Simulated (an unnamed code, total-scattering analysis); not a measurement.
# MgCl2: neutron weights and totals by hand

A simulated model of MgCl2 at 1050 K, fixed volume (mean pressure 0.6 GPa), from ab initio molecular dynamics with the unnamed code (PBE, plane waves, PAW set soft_1, Langevin thermostat, no spin, fixed volume). The average runs over 3.9 ps of 123 atoms, so shells between rare elements are rough. Mean temperature 1031 K, largest m.s.d. 3.60 Å², energy drift -8 meV an atom (last third less first, no steady trend), Langevin friction 10 ps⁻¹; the first quarter of the run is discarded. Preparation: a classical melt of SiO2 with the elements renamed and the cell rescaled, then 2.4 ps at 1560 K with a cheaper basis and a friction of 10 ps⁻¹ (mean temperature of the first stage 1586 K), too short to forget the start in full. It is a liquid. Atom fractions Mg 0.3333, Cl 0.6667; masses Mg 24.305, Cl 35.450 u; density 1.6700 g/cm³; coherent lengths Mg 5.375, Cl 9.5792 fm. Faber–Ziman partials at a few Q:

| Q (Å⁻¹) | S Cl–Cl | S Mg–Cl | S Mg–Mg |
| --- | --- | --- | --- |
| 1.50 | 0.001 | 1.057 | 0.630 |
| 2.00 | 2.687 | -0.936 | 2.101 |
| 3.60 | 1.185 | 1.383 | 1.055 |

The pair function g(MgCl), r in Å, every 0.06 Å up to its first minimum: 2.01 0.02, 2.07 0.12, 2.13 0.81, 2.19 2.39, 2.25 4.60, 2.31 6.26, 2.37 6.88, 2.43 6.25, 2.49 4.97, 2.55 3.72, 2.61 2.63, 2.67 1.79, 2.73 1.33, 2.79 0.90, 2.85 0.69, 2.91 0.53, 2.97 0.41, 3.03 0.36, 3.09 0.32, 3.15 0.32, 3.21 0.33, 3.27 0.28, 3.33 0.29, 3.39 0.26.

**Tasks.** (a) The number density. (b) The neutron weights. (c) The neutron S(Q) at the listed Q. (d) The Bhatia–Thornton terms S_NN and S_CC there. (e) The number of Cl around Mg.

(a) The mean mass is 0.3333×24.305 + 0.6667×35.450 = 31.735 u, so ρ₀ = 1.6700/(31.735 × 1.66054) = 0.03169 Å⁻³.

(b) ⟨b⟩ = 0.3333×5.375 + 0.6667×9.5792 = 8.178 fm. The weight of a pair is ci cj bi bj (2 − δij)/⟨b⟩²: Cl–Cl 0.610, Mg–Cl 0.342, Mg–Mg 0.048; they sum to 1.000.

(c) S = 1 + Σ w (Sij − 1). At 1.50 Å⁻¹: 1 − 0.609 + 0.020 − 0.018 = 0.393; Mg–Cl pushes up most; Cl–Cl pulls down most. At 2.00 Å⁻¹: 1 + 1.029 − 0.662 + 0.053 = 1.420; Cl–Cl pushes up most; Mg–Cl pulls down most. At 3.60 Å⁻¹: 1 + 0.113 + 0.131 + 0.003 = 1.247; Mg–Cl pushes up most.

(d) S_NN = c₁²S₁₁ + c₂²S₂₂ + 2c₁c₂S₁₂ and S_CC = c₁c₂[1 + c₁c₂(S₁₁ + S₂₂ − 2S₁₂)], with 1 = Mg: 1.50 Å⁻¹: S_NN = 0.54, S_CC/(c₁c₂) = 0.67; 2.00 Å⁻¹: S_NN = 1.01, S_CC/(c₁c₂) = 2.48; 3.60 Å⁻¹: S_NN = 1.26, S_CC/(c₁c₂) = 0.88. A random mixture has S_CC/(c₁c₂) = 1; a value well above it means concentration waves of period 2π/Q: alternation near the main peak or below it, clustering toward Q = 0.

(e) n = 4πρ₀ c(Cl) Σ r² g Δr. The sum Σ r² g over the listed points is 286.4 Å², so n = 4π × 0.03169 × 0.6667 × 286.4 × 0.06 = 4.56; counting pairs in the frames up to 3.40 Å gives 4.53; the coarse grid accounts for the difference. By balance, each Cl has n c(Mg)/c(Cl) = 2.28 Mg.

Wall times in the study that this comes from, which may hold more runs than are used here (unnamed code, PBE, MgCl2, 123 atoms, k-mesh 1×1×1), all on 1 × NVIDIA GB200 (shared by up to 2 runs) with 16 threads of Arm Neoverse V2, shared host:

| run | cutoff | wall time |
| --- | --- | --- |
| dynamics of 975 steps | 320 eV | 7.6 min |
| dynamics of 2049 steps | 420 eV | 22 min |
